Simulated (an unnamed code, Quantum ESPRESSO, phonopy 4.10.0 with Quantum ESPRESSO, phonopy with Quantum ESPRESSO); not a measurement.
## H2Pb (P-3m1): converging finite-displacement phonons

Which setting is enough for the force constants of H2Pb (P-3m1)?

Method: DFT PBEsol, scalar-relativistic, plane waves, PseudoDojo norm-conserving pseudopotentials (first level), in Quantum ESPRESSO 7.5.

The structure was built from a prototype and need not be the compound's stable phase.

## Step 1: Starting point

The structure is trigonal, space group P-3m1 (No. 164). The conventional cell has a = 3.663 Å, b = 3.663 Å, c = 5.860 Å, α = 90.00°, β = 90.00°, γ = 120.00°. Nearest to Pb lie 6 H at 2.57 Å. Nearest to H lie 3 Pb at 2.57 Å. Farther neighbours are not listed.

## Step 2: A first look

A cheap run with smearing and empty bands tells whether the crystal has a gap, which sets the smearing width and the k meshes later on.

This step: DFT PBEsol, scalar-relativistic, plane waves, PAW; PAW set soft_1 (unnamed code).

The input, input.yaml:

```yaml
crystal:
  lattice:
    - [3.66277731, 0.0, 0.0]
    - [-1.83138866, 3.1720582, 0.0]
    - [0.0, 0.0, 5.8604437]
  atoms:
    - { symbol: Pb, position: [0.0, 0.0, 0.0] }
    - { symbol: H, position: [0.33333333, 0.66666667, 0.25] }
    - { symbol: H, position: [0.66666667, 0.33333333, 0.75] }
kpoints:
  mp_grid: { grid: [6, 6, 4] }
hamiltonian:
  xc: pbesol
  pseudopotentials: { kind: paw, paw: { folder: soft_1 }, xc_functional: pbe }
scf:
  occupations: { method: gaussian, width: 0.1 }
output:
  forces: true
  stress: true
  eigenvalues: true
```

Run with:

```sh
dft run input.yaml --threads 2 --pin off --max-ram 5120MiB --backend cpu --events-out ev --progress --plain --runs-dir out
```

Numbers of over 12 decimals in the logs are rounded to 6 here.

The log of the run:

```text
Engine: dft, aarch64-unknown-linux-gnu
Pseudopotentials: kind: paw
Pseudopotential: Pb, paw, valence charge 14, recommended cutoff 420 eV (normal), soft_1/Pb.paw
Pseudopotential: H, paw, valence charge 1, recommended cutoff 420 eV (normal), soft_1/H.paw
Functional definition: PBEsol
  exchange = pbesol_x
  correlation = pbesol_c
Crystal: 3 atoms, lattice volume = 68.090 Å³
Basis set: ecut = 420 eV, 1327 PW (Γ), exchange–correlation on 50×50×80 points (8 copies of the dense FFT grid, shifted against one another)
Bands: 12, of which v1, the nominal top of the filled ones, is band 8 counted from 1 (7 counted from 0)
Symmetry: 12 space group operations
Space group: P-3m1 (ITA 164), of the structure as read, at distance tolerance 4.1e-5 Å
k-points: 24 of 144
Non-local potential: Pb, projectors of the file, l = 0: 2, l = 1: 2, l = 2: 2, l = 3: 1
Non-local potential: H, projectors of the file, l = 0: 2, l = 1: 1
[...]
E_core_change = 0.062170  (= ΣΔE_core)
  E_smearing   = -0.003862  (= −TS)
  E_closure    = -0.000000  (closes the sum)
  Σ components = -11786.129712   (vs F -11786.129712, Δ=0.00e0)
--- Forces (eV/Å), atoms counted from 1 ---
  atom   1  Pb     0.00000000     0.00000000     0.00000000
  atom   2  H     -0.00000000    -0.00000000    -0.84597738
  atom   3  H      0.00000000     0.00000000     0.84597738
  max |Σ_I F_I| component: 1.11e-16 eV/Å
--- Stress (GPa, compression-positive) ---
       -2.569674      -0.000000      -0.000000
        0.000000      -2.569674      -0.000000
       -0.000000      -0.000000      -6.321557
  P = ⅓ Tr σ = -3.8203 GPa (-38.203 kbar)
--- Band table (eV; the first three rows and the last of 24) ---
  k-point 0: bands = [... 4 lower, -14.0317, -7.2607, -0.6612, 2.6541, 8.2825, 8.4858, 8.4858, 8.9350]
  k-point 1: bands = [... 4 lower, -14.0317, -7.2386, -0.9797, 3.2962, 8.2883, 8.5039, 8.5039, 8.8321]
  k-point 2: bands = [... 4 lower, -14.0317, -7.2159, -1.2383, 3.9547, 8.2629, 8.5223, 8.5223, 8.6741]
  k-point 23: bands = [... 4 lower, -14.0502, -4.2732, -0.1235, -0.1235, 4.3600, 4.3980, 4.3980, 11.7417]
[key lines of the parts left out:]
SCF converged after 7 iterations
Free energy (F): -11786.129712 eV
Fermi energy:    3.222442 eV
```

Run time: 0.9 s. Hardware: 2 threads of Arm Neoverse V1, shared host; peak memory 0.29 GiB.

Numbers from this step:

- pressure: -3.820 GPa
- volume per atom: 22.70 Å³
- gap on the k-mesh: 0 eV

No gap opens on this mesh, so smearing is kept; the start stands at -3.8 GPa.

## Step 3: The level's own cell, Quantum ESPRESSO PBEsol

A level has its own equilibrium cell, which is sought here. Plane waves with PseudoDojo NC potentials: the basis doesn't move with the atoms and converges with the cutoff.

This step: DFT PBEsol, scalar-relativistic, plane waves, PseudoDojo norm-conserving pseudopotentials (Quantum ESPRESSO 7.5).

The input, relax.py:

```python
import os
import numpy as np
from ase.io import read, write
from ase.calculators.espresso import Espresso, EspressoProfile
from ase.constraints import FixSymmetry
from ase.optimize import BFGS
from ase.filters import FrechetCellFilter

def calculator(label):
    return Espresso(profile=EspressoProfile(command='mpirun -n 2 pw.x -nk 2', pseudo_dir=os.path.abspath('pseudo')), directory=label,
                    pseudopotentials={'Pb': 'Pb.upf', 'H': 'H.upf'}, kpts=(15, 15, 8),
                    input_data=dict(ecutwfc=75.0, ecutrho=300.0, occupations='smearing', smearing='fd', degauss=0.00735, conv_thr=1e-10,
                                    mixing_beta=0.7, electron_maxstep=200, tprnfor=True, tstress=True))

atoms = read('POSCAR')
atoms.set_constraint(FixSymmetry(atoms, symprec=1e-3))
atoms.calc = calculator('relax')
opt = BFGS(FrechetCellFilter(atoms), trajectory='relax.traj')
if not opt.run(fmax=0.002, steps=80):
    raise RuntimeError('relaxation not converged')
print('cell', atoms.cell.cellpar().round(4), 'volume per atom', round(atoms.get_volume() / len(atoms), 4))
```

The input, POSCAR:

```
Pb H 
 1.0000000000000000
     3.6627773100000001    0.0000000000000000    0.0000000000000000
    -1.8313886600000000    3.1720581999999999    0.0000000000000000
     0.0000000000000000    0.0000000000000000    5.8604437000000003
 Pb  H  
   1   2
Direct
  0.0000000000000000  0.0000000000000000  0.0000000000000000
  0.3333333299999999  0.6666666699999999  0.2500000000000000
  0.6666666700000000  0.3333333299999999  0.7499999999999999
```

Run with:

```sh
python relax.py
```

The log of the run:

```text

```

The run was cut off at its time limit.

No relaxed cell came of it, so the runs below take the starting cell.

## Step 4: Relaxing the atoms, Quantum ESPRESSO PBEsol

The cell is kept, and the atoms are brought to rest at this level, so that the force constants belong to its own geometry. 

The input, relax.py:

```python
import os
import numpy as np
from ase.io import read, write
from ase.calculators.espresso import Espresso, EspressoProfile
from ase.constraints import FixSymmetry
from ase.optimize import BFGS

def calculator(label):
    return Espresso(profile=EspressoProfile(command='mpirun -n 2 pw.x -nk 2', pseudo_dir=os.path.abspath('pseudo')), directory=label,
                    pseudopotentials={'Pb': 'Pb.upf', 'H': 'H.upf'}, kpts=(15, 15, 8),
                    input_data=dict(ecutwfc=64.0, ecutrho=256.0, occupations='smearing', smearing='fd', degauss=0.00735, conv_thr=1e-10,
                                    mixing_beta=0.7, electron_maxstep=200, tprnfor=True, tstress=False))

atoms = read('POSCAR')
atoms.set_constraint(FixSymmetry(atoms, symprec=1e-3))
atoms.calc = calculator('relax')
opt = BFGS(atoms, trajectory='relax.traj')
if not opt.run(fmax=0.002, steps=80):
    raise RuntimeError('relaxation not converged')
print('cell', atoms.cell.cellpar().round(4), 'volume per atom', round(atoms.get_volume() / len(atoms), 4))
```

POSCAR is that of step 3.

Run with:

```sh
python relax.py
```

The log of the run:

```text

```

The run was cut off at its time limit.

No relaxed cell came of it, so the runs below take the starting cell.

## Step 5: Relaxing the atoms, Quantum ESPRESSO PBEsol

The cell is kept, and the atoms are brought to rest at this level, so that the force constants belong to its own geometry. 

relax.py is that of step 4.

POSCAR is that of step 4.

Run with:

```sh
python relax.py
```

The log of the run:

```text

```

The run was cut off at its time limit.

No relaxed cell came of it, so the runs below take the starting cell.

## Step 6: Relaxing the atoms, Quantum ESPRESSO PBEsol

The cell is kept, and the atoms are brought to rest at this level, so that the force constants belong to its own geometry. 

relax.py is that of step 5.

POSCAR is that of step 5.

Run with:

```sh
python relax.py
```

The log of the run:

```text

```

The run was cut off at its time limit.

No relaxed cell came of it, so the runs below take the starting cell.

## Step 7: Relaxing the atoms, Quantum ESPRESSO PBEsol

The cell is kept, and the atoms are brought to rest at this level, so that the force constants belong to its own geometry. 

relax.py is that of step 6.

POSCAR is that of step 6.

Run with:

```sh
python relax.py
```

The log of the run:

```text
[banners, grids, parts of the stress and lines that vanish by symmetry left out]
[clock times left out]
Step          Energy          fmax
BFGS:    0    -1941.105000        0.852448
BFGS:    1    -1941.125601        0.839222
[...]
BFGS:    5    -1941.670917        0.004643
BFGS:    6    -1941.670927        0.000036
cell [  3.6628   3.6628   5.8604  90.      90.     120.    ] volume per atom 22.6966
```

Step by step:

| step | energy less that of the first step (eV) | largest force (eV/Å) |
| --- | --- | --- |
| 1 | 0.0000 | 0.8524 |
| 2 | -0.0206 | 0.8392 |
| 3 | -0.3112 | 0.6143 |
| 4 | -0.5066 | 0.3387 |
| 5 | -0.5640 | 0.0655 |
| 6 | -0.5659 | 0.0046 |
| 7 | -0.5659 | 0.0000 |

The atoms that moved most (Å):

| atom | dx | dy | dz | length |
| --- | --- | --- | --- | --- |
| H2 | 0.000 | 0.000 | -0.582 | 0.582 |
| H3 | 0.000 | 0.000 | 0.582 | 0.582 |

The relaxed structure:

```xyz
3
Lattice="3.6628 0.0000 0.0000 -1.8314 3.1721 0.0000 0.0000 0.0000 5.8604" Properties=species:S:1:pos:R:3 pbc="T T T"
Pb    0.0000    0.0000    0.0000
H     0.0000    2.1147    0.8832
H     1.8314    1.0574    4.9772
```

The free energy falls by 188.6 meV an atom, and the optimiser's largest gradient ends at 3.6e-5 eV/Å.

## Step 8: Displaced cells, shift 0.1 Å

At the zone centre all cells move alike, so single atoms of the unit cell are moved, by 0.1 Å along the few directions that symmetry leaves unlike.

The input, forces.py:

```python
import os
import numpy as np
from ase.io import read, write
from ase.calculators.espresso import Espresso, EspressoProfile
from glob import glob

def calculator(label):
    return Espresso(profile=EspressoProfile(command='mpirun -n 2 pw.x -nk 2', pseudo_dir=os.path.abspath('pseudo')), directory=label,
                    pseudopotentials={'Pb': 'Pb.upf', 'H': 'H.upf'}, kpts=(15, 15, 8),
                    input_data=dict(ecutwfc=64.0, ecutrho=256.0, occupations='smearing', smearing='fd', degauss=0.00735, conv_thr=1e-10,
                                    mixing_beta=0.7, electron_maxstep=200, tprnfor=True, tstress=False))

forces = []
for name in sorted(glob('POSCAR-*')):
    atoms = read(name, format='vasp')
    atoms.calc = calculator(name.replace('POSCAR', 'disp'))
    forces.append(atoms.get_forces())
    print(name, 'energy', round(atoms.get_potential_energy(), 6), 'eV  largest force', round(float(abs(forces[-1]).max()), 5), 'eV/A', flush=True)
np.save('forces.npy', np.array(forces))
```

The input, POSCAR:

```
Pb H 
 1.0000000000000000
     3.6627773056551600    0.0000000000000000    0.0000000000000000
    -1.8313886778275805    3.1720581806687322    0.0000000000000000
     0.0000000000000000    0.0000000000000000    5.8604436999999994
 Pb  H  
   1   2
Direct
  0.0000000000000000  0.0000000000000000  0.0000000000000000
  0.3333333333333333  0.6666666666666665  0.1507043000000000
  0.6666666666666666  0.3333333333333333  0.8492957000000000
```

The input, displace.py:

```python
import phonopy
from phonopy.interface.calculator import read_crystal_structure, write_supercells_with_displacements

cell, info = read_crystal_structure('POSCAR', interface_mode='vasp')
ph = phonopy.Phonopy(cell, supercell_matrix=[1, 1, 1], primitive_matrix='P')
ph.generate_displacements(distance=0.1)
write_supercells_with_displacements('vasp', ph.supercell, ph.supercells_with_displacements)
ph.save('phonopy_disp.yaml')
print(len(ph.supercells_with_displacements), 'displaced supercells of', len(ph.supercell), 'atoms')
```

Run with:

```sh
python displace.py
python forces.py
```

The log of the run:

```text
POSCAR-001 energy -1941.662881 eV  largest force 0.20077 eV/A
POSCAR-002 energy -1941.66383 eV  largest force 0.13876 eV/A
POSCAR-003 energy -1941.663149 eV  largest force 0.1434 eV/A
```

The largest force components lie between 0.14 and 0.20 eV/Å.

## Step 9: Force constants by phonopy, shift 0.1 Å

Forces over shifts give the constants, symmetry fills in the rest, and the drift of the forces is removed so that the acoustic modes vanish at Γ.

The input, phonons.py:

```python
import numpy as np
import phonopy

ph = phonopy.load('phonopy_disp.yaml', produce_fc=False, is_nac=False)
f = np.load('forces.npy')
ph.forces = f - f.mean(axis=1, keepdims=True)
ph.produce_force_constants()
ph.symmetrize_force_constants()
ph.run_qpoints([[0, 0, 0]])
print('THz', np.round(ph.qpoints.frequencies[0], 3))
ph.set_irreps([0, 0, 0], degeneracy_tolerance=0.05)
ph.show_irreps()
```

Run with:

```sh
python phonons.py
```

The log of the run:

```text
THz [-6.16  -6.16  -0.    -0.     0.    17.021 22.805 23.309 23.309]

-------------------------------
  Irreducible representations
-------------------------------
q-point: [0. 0. 0.]
Point group: -3m
Point group at q-point: -3m

Original rotation matrices:

     1         2         3         4         5         6
 --------  --------  --------  --------  --------  --------
  1  0  0  -1  0  0   0 -1  0   0  1  0  -1  1  0   1 -1  0
  0  1  0   0 -1  0   1 -1  0  -1  1  0  -1  0  0   1  0  0
  0  0  1   0  0 -1   0  0  1   0  0 -1   0  0  1   0  0 -1

     7         8         9        10        11        12
 --------  --------  --------  --------  --------  --------
  0  1  0   0 -1  0   1 -1  0  -1  1  0  -1  0  0   1  0  0
  1  0  0  -1  0  0   0 -1  0   0  1  0  -1  1  0   1 -1  0
  0  0 -1   0  0  1   0  0 -1   0  0  1   0  0 -1   0  0  1

Transformation matrix:

 1.000  0.000  0.000
 0.000  1.000  0.000
 0.000  0.000  1.000

Rotation matrices after transformation matrix:

     E         i        C3        S6        C3        S6
 --------  --------  --------  --------  --------  --------
  1  0  0  -1  0  0   0 -1  0   0  1  0  -1  1  0   1 -1  0
  0  1  0   0 -1  0   1 -1  0  -1  1  0  -1  0  0   1  0  0
  0  0  1   0  0 -1   0  0  1   0  0 -1   0  0  1   0  0 -1

    C2'       sgd       C2'       sgd       C2'       sgd
 --------  --------  --------  --------  --------  --------
  0  1  0   0 -1  0   1 -1  0  -1  1  0  -1  0  0   1  0  0
  1  0  0  -1  0  0   0 -1  0   0  1  0  -1  1  0   1 -1  0
  0  0 -1   0  0  1   0  0 -1   0  0  1   0  0 -1   0  0  1

Character table:

  1 (  -6.160): Eu
    ( 2,   0.0) ( 2, 180.0) ( 1, 180.0) ( 1,   0.0) ( 1, 180.0) ( 1,   0.0)
    ( 0,   0.0) ( 0,   0.0) ( 0,   0.0) ( 0,   0.0) ( 0,   0.0) ( 0,   0.0)

  3 (  -0.000): Not found. Try adjusting tolerance value in IRREPS.
    ( 3,   0.0) ( 3, 180.0) ( 0,   0.0) ( 0,   0.0) ( 0,   0.0) ( 0,   0.0)
    ( 1, 180.0) ( 1,   0.0) ( 1, 180.0) ( 1,   0.0) ( 1, 180.0) ( 1,   0.0)

  6 (  17.021): A2u
    ( 1,   0.0) ( 1, 180.0) ( 1,   0.0) ( 1, 180.0) ( 1,   0.0) ( 1, 180.0)
    ( 1, 180.0) ( 1,   0.0) ( 1, 180.0) ( 1,   0.0) ( 1, 180.0) ( 1,   0.0)

  7 (  22.805): A1g
    ( 1,   0.0) ( 1,   0.0) ( 1,   0.0) ( 1,   0.0) ( 1,   0.0) ( 1,   0.0)
    ( 1,   0.0) ( 1,   0.0) ( 1,   0.0) ( 1,   0.0) ( 1,   0.0) ( 1,   0.0)

  8 (  23.309): Eg
    ( 2,   0.0) ( 2,   0.0) ( 1, 180.0) ( 1, 180.0) ( 1, 180.0) ( 1, 180.0)
    ( 0,   0.0) ( 0,   0.0) ( 0,   0.0) ( 0,   0.0) ( 0,   0.0) ( 0,   0.0)
```

Numbers from this step:

```yaml
highest_optical_zone_centre_mode_no_lo_to_term: 777.5 cm⁻¹
lowest_optical_zone_centre_mode: -205.5 cm⁻¹
```

No LO-TO term; unit eigenvectors of the mass-weighted matrix. Modes at Γ, with each element's share of the kinetic energy (negative means imaginary):

| mode | frequency (cm⁻¹) | Pb % | H % |
| --- | --- | --- | --- |
| 1 | -205.5 | 1 | 99 |
| 2 | -205.5 | 1 | 99 |
| 3 | 0.0 | 99 | 1 |
| 4 | 0.0 | 99 | 1 |
| 5 | 0.0 | 99 | 1 |
| 6 | 567.8 | 1 | 99 |
| 7 | 760.7 | 0 | 100 |
| 8 | 777.5 | 0 | 100 |
| 9 | 777.5 | 0 | 100 |

Displacements in mode 2 (-205.5 cm⁻¹), the largest set to 1:
```
Pb1  0.00 -0.01  0.00
H2   0.00  1.00  0.00
H3   0.00  1.00  0.00
```

Displacements in mode 9 (777.5 cm⁻¹), the largest set to 1:
```
Pb1  0.00  0.00  0.00
H2   1.00  0.36  0.00
H3  -1.00 -0.36  0.00
```

The lowest optical mode at Γ is imaginary, 205i cm⁻¹.

## Step 10: Atoms to rest in the given cell, Quantum ESPRESSO PBEsol

The cell is kept, and the atoms are brought to rest at this level, so that the force constants belong to its own geometry. 

relax.py is that of step 7.

POSCAR is that of step 8.

Run with:

```sh
python relax.py
```

The log of the run:

```text
[clock times left out]
Step          Energy          fmax
BFGS:    0    -1941.670927        0.000037
cell [  3.6628   3.6628   5.8604  90.      90.     120.    ] volume per atom 22.6966
```

No atom moved by 0.005 Å in the relaxation.

The free energy falls by 0.0 meV an atom, and the optimiser's largest gradient ends at 3.7e-5 eV/Å.

(Continued in part 2 of 2.)

[Host names and launcher messages were left out of these logs when they were recorded.]

[Logs are printed without paths, hosts, clocks, repeated set-up lines and the standing remarks that a program may print on its own settings, such as how far it seeks lower states.]

[Hosts, paths, dates, database ids (printed as entryN), source tags and the programs' standing remarks are cut or masked in the printed files.]
